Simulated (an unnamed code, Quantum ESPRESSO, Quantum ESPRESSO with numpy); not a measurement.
# Quantum ESPRESSO and the unnamed code on the carriers of TiO2 (invented, CdI2 type), part 3 of 4

Aim: do two plane-wave programs agree on the gap, masses and deformation potentials of TiO2 (invented, CdI2 type)?

Quantum ESPRESSO 7.5 and the unnamed code; DFT PBE, scalar-relativistic, plane waves, GBRV ultrasoft pseudopotentials (the session's first sound run).

So far, gap (eV): step 4 (effective masses, Quantum ESPRESSO) 2.64.

**5. Transport from the interpolated bands, Quantum ESPRESSO**

The bands are interpolated by star functions and summed on a fine mesh. With rigid bands and one relaxation time τ, the Seebeck coefficient is free of τ and the conductivities scale with it.

This step: DFT PBE, scalar-relativistic, plane waves, GBRV ultrasoft pseudopotentials (Quantum ESPRESSO with numpy post-processing).

Numbers from this step:

```yaml
hole_density_of_states_mass_at_300_k: 9.75 m_e, all valleys
electron_density_of_states_mass_at_300_k: 6.7 m_e, all valleys; rough where light
gap_used: 2.639 eV
```

Mean of the diagonal. Table of Seebeck coefficient by n-type doping:

| n-type doping (cm^-3) | 300 K (μV/K) | 600 K (μV/K) | 900 K (μV/K) |
| --- | --- | --- | --- |
| 1.0e17 | -908 | -1018 | -1067 |
| 1.0e18 | -710 | -819 | -869 |
| 3.0e18 | -616 | -725 | -774 |
| 1.0e19 | -512 | -621 | -670 |
| 3.0e19 | -418 | -526 | -576 |
| 1.0e20 | -316 | -423 | -472 |
| 3.0e20 | -227 | -330 | -379 |
| 1.0e21 | -140 | -232 | -278 |

Mean of the diagonal. Seebeck coefficient against p-type doping:

| p-type doping (cm^-3) | 300 K (μV/K) | 600 K (μV/K) | 900 K (μV/K) |
| --- | --- | --- | --- |
| 1.0e17 | 979 | 1046 | 1076 |
| 1.0e18 | 781 | 848 | 877 |
| 3.0e18 | 686 | 753 | 782 |
| 1.0e19 | 582 | 650 | 679 |
| 3.0e19 | 488 | 555 | 584 |
| 1.0e20 | 385 | 451 | 480 |
| 3.0e20 | 292 | 357 | 386 |
| 1.0e21 | 194 | 254 | 281 |

Settings: bands on 18×18×8 points, 1506 star functions (5 a point), sums on 96×96×48; no shift of the gap.

**6. Deformation potentials, Quantum ESPRESSO**

Levels of different cells share no zero. Differences between bands need none; single edges are taken against the potential at the nuclei and a deep semicore band.

This step gave:

| Property | Result |
| --- | --- |
| modulus for uniform scaling (Voigt) | 81.9 GPa |
| conduction volume potential | 0.487 eV, from the deepest semicore band |
| valence volume potential | 2.909 eV, from the deepest semicore band |
| longitudinal constants | 296, 296, 2.2 GPa, along x, y and z of the run's Cartesian frame, ions relaxed |
| effective acoustic potentials | 1.53, 3.25 eV, electrons and holes, as the scattering model takes them: the volume part, with a shear part where a uniaxial potential or b and d were obtained; below cubic symmetry the r.m.s. over the strain directions that were run, each counted once |
| bulk modulus | 2.2 GPa |
| volume deformation potential of the gap | -2.422 eV, dE_gap/dlnV |

Central differences at +-0.01; hydro per unit volume strain; mean over a degenerate set; potential at the nuclei: smooth potential under a Gaussian of 0.2 Å, mean over atoms; neither reference gives absolute potentials. Deformation, by row:

| strain | band | point | kx (Å⁻¹) | ky (Å⁻¹) | kz (Å⁻¹) | dE/d(strain), from the electrostatic potential at the nuclei (eV) | the same from the deepest semicore band (eV) | lowest branch less the mean (eV) | highest branch less the mean (eV) |
| --- | --- | --- | --- | --- | --- | --- | --- | --- | --- |
| hydro | conduction | A | 0 | 0 | -0.572 | -1.018 | 0.487 | 0 | 0 |
| hydro | conduction | K | -1.401 | 0 | 0 | -2.608 | -1.103 | - | - |
| hydro | conduction | L | -1.05 | 0.606 | -0.572 | 0.682 | 2.188 | - | - |
| hydro | valence | Γ-K 0.41 | -0.58 | 0 | 0 | 1.404 | 2.909 | - | - |
| xx | conduction | A | 0 | 0 | -0.572 | -1.525 | 0.728 | -2.045 | 2.045 |
| xx | conduction | K | -1.401 | 0 | 0 | -3.997 | -1.744 | - | - |
| xx | conduction | L | -1.05 | 0.606 | -0.572 | 1.297 | 3.55 | - | - |
| xx | conduction | L | 0 | -1.213 | -0.572 | 0.479 | 2.732 | - | - |
| xx | valence | Γ-K 0.41 | -0.58 | 0 | 0 | 2.203 | 4.456 | - | - |
| xx | valence | Γ-K 0.41 | -0.29 | -0.502 | 0 | 2.387 | 4.64 | - | - |
| zz | conduction | A | 0 | 0 | -0.572 | 0.02 | 0.021 | 0 | 0 |
| zz | conduction | K | -1.401 | 0 | 0 | 0.176 | 0.177 | - | - |
| zz | conduction | L | -1.05 | 0.606 | -0.572 | 0.033 | 0.034 | - | - |
| zz | valence | Γ-K 0.41 | -0.58 | 0 | 0 | -0.433 | -0.432 | - | - |

One per cent more volume, by uniform scaling, moves the gap of 2.64 eV by -24 meV.

**7. Zone-centre phonons and dielectric response, Quantum ESPRESSO**

Polar scattering is set by the two dielectric constants and the longitudinal optical modes, which linear response at the zone centre gives.

This step: DFT PBE, scalar-relativistic, plane waves, GBRV ultrasoft pseudopotentials (Quantum ESPRESSO 7.5).

ph.in

```
phonons
&INPUTPH
  prefix = 'x'
  outdir = './tmp'
  fildyn = 'g.dyn'
  tr2_ph = 1.0d-16
  epsil  = .true.
/
0.000000000 0.000000000 0.000000000
```

scf.in

```
&CONTROL
  calculation = 'scf'
  prefix      = 'x'
  outdir      = './tmp'
  pseudo_dir  = './pseudo'
  tprnfor     = .true.
  tstress     = .true.
/
&SYSTEM
  ibrav       = 0
  nat         = 3
  ntyp        = 2
  ecutwfc     = 45.0
  ecutrho     = 270.0
  occupations = 'fixed'
  nbnd        = 14
/
&ELECTRONS
  conv_thr         = 1.0d-12
  mixing_beta      = 0.7
  electron_maxstep = 100
/
ATOMIC_SPECIES
 Ti     47.8670  Ti.upf
 O      15.9990  O.upf
CELL_PARAMETERS angstrom
     2.990746826    0.000000000    0.000000000
    -1.495373413    2.590062728    0.000000000
     0.000000000    0.000000000    5.496740465
ATOMIC_POSITIONS crystal
 Ti     0.000000000   0.000000000   0.000000000
 O      0.333333333   0.666666667   0.175730011
 O      0.666666667   0.333333333   0.824269989
K_POINTS automatic
 9 9 6 0 0 0
```

The run is started by

```bash
$ OMP_NUM_THREADS=1 mpirun -n 4 ph.x -nk 4 -in ph.in > ph.out
```

The program printed:

```text
[banner, memory and clock lines left out]
Program PHONON v.7.5

     ./tmp/x.save/

     IMPORTANT: XC functional enforced from input :
     Exchange-correlation= PBE
                           (   1   4   3   4   0   0   0)
     Any further DFT definition will be discarded
     Please, verify this is what you really want

     G-vector sticks info

     Check: negative core charge=   -0.000005

     negative rho (up, down):  1.184E-03 0.000E+00
     Reading collected, re-writing distributed wavefunctions in ./tmp/

     Number and degeneracy of irreps per q-point
       N         xq(1)         xq(2)         xq(3)   N irreps
       1   0.000000000   0.000000000   0.000000000       6
        1   2   1   1   2   2

     Calculation of q =    0.0000000   0.0000000   0.0000000

     phonons

     bravais-lattice index     =            0
     lattice parameter (alat)  =       5.6517  a.u.
     unit-cell volume          =     287.3371 (a.u.)^3
     number of atoms/cell      =            3
     number of atomic types    =            2
     kinetic-energy cut-off    =      45.0000  Ry
     charge density cut-off    =     270.0000  Ry
     convergence threshold     =      1.0E-16
     beta                      =       0.7000
     number of iterations used =            4
     Exchange-correlation= PBE
                           (   1   4   3   4   0   0   0)

     celldm(1)=    5.65169  celldm(2)=    0.00000  celldm(3)=    0.00000
     celldm(4)=    0.00000  celldm(5)=    0.00000  celldm(6)=    0.00000

     crystal axes: (cart. coord. in units of alat)
               a(1) = (  1.0000  0.0000  0.0000 )
               a(2) = ( -0.5000  0.8660  0.0000 )
               a(3) = (  0.0000  0.0000  1.8379 )

     reciprocal axes: (cart. coord. in units 2 pi/alat)
               b(1) = (  1.0000  0.5774 -0.0000 )
               b(2) = (  0.0000  1.1547  0.0000 )
               b(3) = (  0.0000 -0.0000  0.5441 )

     Atoms inside the unit cell:

     Cartesian axes

     site n.  atom      mass           positions (alat units)
        1  Ti     47.8670   tau(    1) = (    0.00000    0.00000    0.00000  )
        2  O      15.9990   tau(    2) = (   -0.00000    0.57735    0.32298  )
        3  O      15.9990   tau(    3) = (    0.50000    0.28868    1.51494  )

     Computing dynamical matrix for
                    q = (   0.0000000   0.0000000   0.0000000 )

     13 Sym.Ops. (with q -> -q+G )

     G cutoff =  218.4545  (  21445 G-vectors)     FFT grid: ( 30, 30, 60)
     G cutoff =  145.6364  (  11721 G-vectors)  smooth grid: ( 25, 25, 45)
     number of k points=    62
                       cart. coord. in units 2pi/alat
        k(    1) = (   0.0000000   0.0000000   0.0000000), wk =   0.0041152
        k(    2) = (   0.0000000   0.0000000   0.0906824), wk =   0.0082305
        k(    3) = (   0.0000000   0.0000000   0.1813649), wk =   0.0082305
        k(    4) = (   0.0000000   0.0000000  -0.2720473), wk =   0.0041152
        k(    5) = (   0.0000000   0.1283001   0.0000000), wk =   0.0246914
        k(    6) = (   0.0000000   0.1283001   0.0906824), wk =   0.0246914
        k(    7) = (   0.0000000   0.1283001   0.1813649), wk =   0.0246914
        k(    8) = (   0.0000000   0.1283001  -0.2720473), wk =   0.0246914
        k(    9) = (   0.0000000   0.2566001   0.0000000), wk =   0.0246914
        k(   10) = (   0.0000000   0.2566001   0.0906824), wk =   0.0246914
        k(   11) = (   0.0000000   0.2566001   0.1813649), wk =   0.0246914
        k(   12) = (   0.0000000   0.2566001  -0.2720473), wk =   0.0246914
        k(   13) = (   0.0000000   0.3849002   0.0000000), wk =   0.0246914
        k(   14) = (   0.0000000   0.3849002   0.0906824), wk =   0.0246914
        k(   15) = (   0.0000000   0.3849002   0.1813649), wk =   0.0246914
        k(   16) = (   0.0000000   0.3849002  -0.2720473), wk =   0.0246914
[...]
k(   55) = (   0.0000000   0.5132002  -0.0906824), wk =   0.0246914
        k(   56) = (   0.0000000   0.5132002  -0.1813649), wk =   0.0246914
        k(   57) = (  -0.1111111   0.3207501  -0.0906824), wk =   0.0493827
        k(   58) = (  -0.1111111   0.3207501  -0.1813649), wk =   0.0493827
        k(   59) = (  -0.1111111   0.4490502  -0.0906824), wk =   0.0493827
        k(   60) = (  -0.1111111   0.4490502  -0.1813649), wk =   0.0493827
        k(   61) = (  -0.2222222   0.5132002  -0.0906824), wk =   0.0493827
        k(   62) = (  -0.2222222   0.5132002  -0.1813649), wk =   0.0493827

     PseudoPot. # 1 for Ti read from file:
     ./pseudo/Ti.upf
     Pseudo is Ultrasoft + core correction, Zval = 12.0
     Using radial grid of  851 points,  6 beta functions with:
                l(1) =   0
                l(2) =   0
                l(3) =   1
                l(4) =   1
                l(5) =   2
                l(6) =   2
     Q(r) pseudized with  6 coefficients,  rinner =    1.000   1.000   1.000
                                                       1.000   1.000

     PseudoPot. # 2 for O  read from file:
     ./pseudo/O.upf
     Pseudo is Ultrasoft + core correction, Zval =  6.0
     Using radial grid of  737 points,  5 beta functions with:
                l(1) =   0
                l(2) =   0
                l(3) =   1
                l(4) =   1
                l(5) =   2
     Q(r) pseudized with  8 coefficients,  rinner =    0.900   0.900   0.900
                                                       0.900   0.900

     Mode symmetry, D_3d (-3m)  point group:

     Electric field:
     Dielectric constant
     Born effective charges as d Force / d E

     Atomic displacements:
     There are    6 irreducible representations

     Representation     1      1 modes -  To be done

     Representation     2      2 modes -  To be done

     Representation     3      1 modes -  To be done

     Representation     4      1 modes -  To be done

     Representation     5      2 modes -  To be done

     Representation     6      2 modes -  To be done

     Alpha used in Ewald sum =   2.6000

     negative rho (up, down):  1.184E-03 0.000E+00

     Electric Fields Calculation

      thresh= 1.000E-02 alpha_mix =  0.700 |ddv_scf|^2 =  8.469E-06

      thresh= 2.910E-04 alpha_mix =  0.700 |ddv_scf|^2 =  4.934E-05

      thresh= 7.024E-04 alpha_mix =  0.700 |ddv_scf|^2 =  5.374E-07

      thresh= 7.330E-05 alpha_mix =  0.700 |ddv_scf|^2 =  4.691E-08

      thresh= 2.166E-05 alpha_mix =  0.700 |ddv_scf|^2 =  2.411E-10

      thresh= 1.553E-06 alpha_mix =  0.700 |ddv_scf|^2 =  2.745E-13

      thresh= 5.239E-08 alpha_mix =  0.700 |ddv_scf|^2 =  4.832E-14

      thresh= 2.198E-08 alpha_mix =  0.700 |ddv_scf|^2 =  4.648E-15

      thresh= 6.818E-09 alpha_mix =  0.700 |ddv_scf|^2 =  4.465E-16

      thresh= 2.113E-09 alpha_mix =  0.700 |ddv_scf|^2 =  9.494E-17

     End of electric fields calculation

          Dielectric constant in cartesian axis

          (       6.187213567       0.000000000       0.000000000 )
          (       0.000000000       6.187213565      -0.000000000 )
          (       0.000000000       0.000000000       2.217443085 )

          Effective charges (d Force / dE) in cartesian axis without acoustic sum rule applied (asr)

           atom    1  Ti    Mean Z*:        5.20822
      Ex  (        7.04135       -0.00000        0.00000 )
      Ey  (       -0.00000        7.04135       -0.00000 )
      Ez  (        0.00000        0.00000        1.54198 )
           atom    2  O     Mean Z*:       -2.60608
      Ex  (       -3.52285       -0.00000       -0.00000 )
      Ey  (       -0.00000       -3.52285       -0.00000 )
      Ez  (        0.00000       -0.00000       -0.77253 )
           atom    3  O     Mean Z*:       -2.60608
      Ex  (       -3.52285       -0.00000       -0.00000 )
      Ey  (       -0.00000       -3.52285       -0.00000 )
      Ez  (        0.00000        0.00000       -0.77253 )

          Effective charges Sum: Mean:       -0.00393
             -0.00436       -0.00000        0.00000
             -0.00000       -0.00436        0.00000
             -0.00000       -0.00000       -0.00309

          Effective charges (d Force / dE) in cartesian axis with asr applied:
           atom    1  Ti    Mean Z*:        5.20953
      E*x (        7.04280        0.00000        0.00000 )
      E*y (        0.00000        7.04280        0.00000 )
      E*z (       -0.00000        0.00000        1.54300 )
           atom    2  O     Mean Z*:       -2.60477
      E*x (       -3.52140       -0.00000       -0.00000 )
      E*y (        0.00000       -3.52140       -0.00000 )
      E*z (        0.00000       -0.00000       -0.77150 )
           atom    3  O     Mean Z*:       -2.60477
      E*x (       -3.52140       -0.00000        0.00000 )
      E*y (        0.00000       -3.52140       -0.00000 )
      E*z (        0.00000        0.00000       -0.77150 )

     Representation #   1 mode #   1

     Self-consistent Calculation

      thresh= 1.000E-02 alpha_mix =  0.700 |ddv_scf|^2 =  6.588E-05

      thresh= 8.117E-04 alpha_mix =  0.700 |ddv_scf|^2 =  1.335E-04

      thresh= 1.156E-03 alpha_mix =  0.700 |ddv_scf|^2 =  2.784E-05

      thresh= 5.276E-04 alpha_mix =  0.700 |ddv_scf|^2 =  1.326E-08

      thresh= 1.151E-05 alpha_mix =  0.700 |ddv_scf|^2 =  7.475E-10

      thresh= 2.734E-06 alpha_mix =  0.700 |ddv_scf|^2 =  1.098E-11

[...]
End of self-consistent calculation

     Convergence has been achieved

     Representation #   2 modes #   2   3

     Self-consistent Calculation

[...]
End of self-consistent calculation

     Convergence has been achieved

     Representation #   3 mode #   4

     Self-consistent Calculation

[...]
End of self-consistent calculation

     Convergence has been achieved

     Representation #   4 mode #   5

     Self-consistent Calculation

[...]
End of self-consistent calculation

     Convergence has been achieved

     Representation #   5 modes #   6   7

     Self-consistent Calculation

[...]
thresh= 1.963E-09 alpha_mix =  0.700 |ddv_scf|^2 =  1.218E-17

     End of self-consistent calculation

     Convergence has been achieved

     Representation #   6 modes #   8   9

     Self-consistent Calculation

      thresh= 1.000E-02 alpha_mix =  0.700 |ddv_scf|^2 =  3.569E-06

      thresh= 1.889E-04 alpha_mix =  0.700 |ddv_scf|^2 =  2.311E-07

      thresh= 4.808E-05 alpha_mix =  0.700 |ddv_scf|^2 =  1.882E-09

      thresh= 4.339E-06 alpha_mix =  0.700 |ddv_scf|^2 =  6.388E-12

      thresh= 2.527E-07 alpha_mix =  0.700 |ddv_scf|^2 =  5.813E-14

      thresh= 2.411E-08 alpha_mix =  0.700 |ddv_scf|^2 =  1.610E-15

      thresh= 4.013E-09 alpha_mix =  0.700 |ddv_scf|^2 =  2.130E-17

     End of self-consistent calculation

     Convergence has been achieved

     Number of q in the star =    1
     List of q in the star:
          1   0.000000000   0.000000000   0.000000000

          Dielectric constant in cartesian axis

          (       6.187213567       0.000000000       0.000000000 )
          (       0.000000000       6.187213565      -0.000000000 )
          (       0.000000000       0.000000000       2.217443085 )

          Effective charges (d Force / dE) in cartesian axis without acoustic sum rule applied (asr)

           atom    1  Ti    Mean Z*:        5.20822
      Ex  (        7.04135       -0.00000        0.00000 )
      Ey  (       -0.00000        7.04135       -0.00000 )
      Ez  (        0.00000        0.00000        1.54198 )
           atom    2  O     Mean Z*:       -2.60608
      Ex  (       -3.52285       -0.00000       -0.00000 )
      Ey  (       -0.00000       -3.52285       -0.00000 )
      Ez  (        0.00000       -0.00000       -0.77253 )
           atom    3  O     Mean Z*:       -2.60608
      Ex  (       -3.52285       -0.00000       -0.00000 )
      Ey  (       -0.00000       -3.52285       -0.00000 )
      Ez  (        0.00000        0.00000       -0.77253 )

          Effective charges Sum: Mean:       -0.00393
             -0.00436       -0.00000        0.00000
             -0.00000       -0.00436        0.00000
             -0.00000       -0.00000       -0.00309

          Effective charges (d Force / dE) in cartesian axis with asr applied:
           atom    1  Ti    Mean Z*:        5.20953
      E*x (        7.04280        0.00000        0.00000 )
      E*y (        0.00000        7.04280        0.00000 )
      E*z (       -0.00000        0.00000        1.54300 )
           atom    2  O     Mean Z*:       -2.60477
      E*x (       -3.52140       -0.00000       -0.00000 )
      E*y (        0.00000       -3.52140       -0.00000 )
      E*z (        0.00000       -0.00000       -0.77150 )
           atom    3  O     Mean Z*:       -2.60477
      E*x (       -3.52140       -0.00000        0.00000 )
      E*y (        0.00000       -3.52140       -0.00000 )
      E*z (        0.00000        0.00000       -0.77150 )

     Diagonalizing the dynamical matrix

     q = (    0.000000000   0.000000000   0.000000000 )

 **************************************************************************
     freq (    1) =       0.033230 [THz] =       1.108422 [cm-1]
     freq (    2) =       0.033230 [THz] =       1.108422 [cm-1]
     freq (    3) =       0.261582 [THz] =       8.725451 [cm-1]
     freq (    4) =       3.439757 [THz] =     114.737959 [cm-1]
     freq (    5) =       3.439757 [THz] =     114.737959 [cm-1]
     freq (    6) =      14.394223 [THz] =     480.139605 [cm-1]
     freq (    7) =      14.394223 [THz] =     480.139605 [cm-1]
     freq (    8) =      16.895315 [THz] =     563.567032 [cm-1]
     freq (    9) =      17.304395 [THz] =     577.212501 [cm-1]
 **************************************************************************

     Mode symmetry, D_3d (-3m)  point group:

     freq (   1-   2) =          1.1  [cm-1]   --> E_u  L_3'       I
     freq (   3-   3) =          8.7  [cm-1]   --> A_2u L_2'       I
     freq (   4-   5) =        114.7  [cm-1]   --> E_u  L_3'       I
     freq (   6-   7) =        480.1  [cm-1]   --> E_g  L_3        R
     freq (   8-   8) =        563.6  [cm-1]   --> A_2u L_2'       I
     freq (   9-   9) =        577.2  [cm-1]   --> A_1g L_1        R
```

Hardware: 4 MPI ranks of Arm Neoverse V2, shared host.

ε∞:

```
6.19 0.00 0.00
0.00 6.19 0.00
0.00 0.00 2.22
```

Born charge (rows field, columns displacement), before the sum rule (e), principal values of the symmetric part by kind of site:

| atom | atoms with these values | low | middle | high | mean |
| --- | --- | --- | --- | --- | --- |
| Ti1 | 1 | 1.54 | 7.04 | 7.04 | 5.21 |
| O2 | 2 | -3.52 | -3.52 | -0.77 | -2.61 |

In full for O2:

```
-3.52  0.00  0.00
 0.00 -3.52  0.00
 0.00  0.00 -0.77
```

Normalised displacements of the dynamical-matrix file; no sum rule. The modes at Γ (shares of kinetic energy by element, %):

| mode | frequency (cm⁻¹) | symmetry | Ti % | O % |
| --- | --- | --- | --- | --- |
| 1 | 1.1 | E_u L_3' I | 60 | 40 |
| 2 | 1.1 | E_u L_3' I | 60 | 40 |
| 3 | 8.7 | A_2u L_2' I | 60 | 40 |
| 4 | 114.7 | E_u L_3' I | 40 | 60 |
| 5 | 114.7 | E_u L_3' I | 40 | 60 |
| 6 | 480.1 | E_g L_3 R | 0 | 100 |
| 7 | 480.1 | E_g L_3 R | 0 | 100 |
| 8 | 563.6 | A_2u L_2' I | 40 | 60 |
| 9 | 577.2 | A_1g L_1 R | 0 | 100 |

Displacements in mode 4 (114.7 cm⁻¹), the largest set to 1:
```
Ti1  0.00 -0.67  0.00
O2   0.00  1.00  0.00
O3   0.00  1.00  0.00
```

Displacements in mode 8 (563.6 cm⁻¹), the largest set to 1:
```
Ti1  0.00  0.00  0.67
O2   0.00  0.00 -1.00
O3   0.00  0.00 -1.00
```

The three lowest modes stand at up to 9 cm⁻¹ in size, where pure translations would give zero.

(Continued in part 4 of 4.)

[Launcher and loader lines and one remark on files are left out of these logs.]

[Logs are printed without paths, hosts, clocks, repeated set-up lines and the standing remarks that a program may print on its own settings, such as how far it seeks lower states.]

[Hosts, paths, dates, database ids (printed as entryN), source tags and the programs' standing remarks are cut or masked in the printed files.]
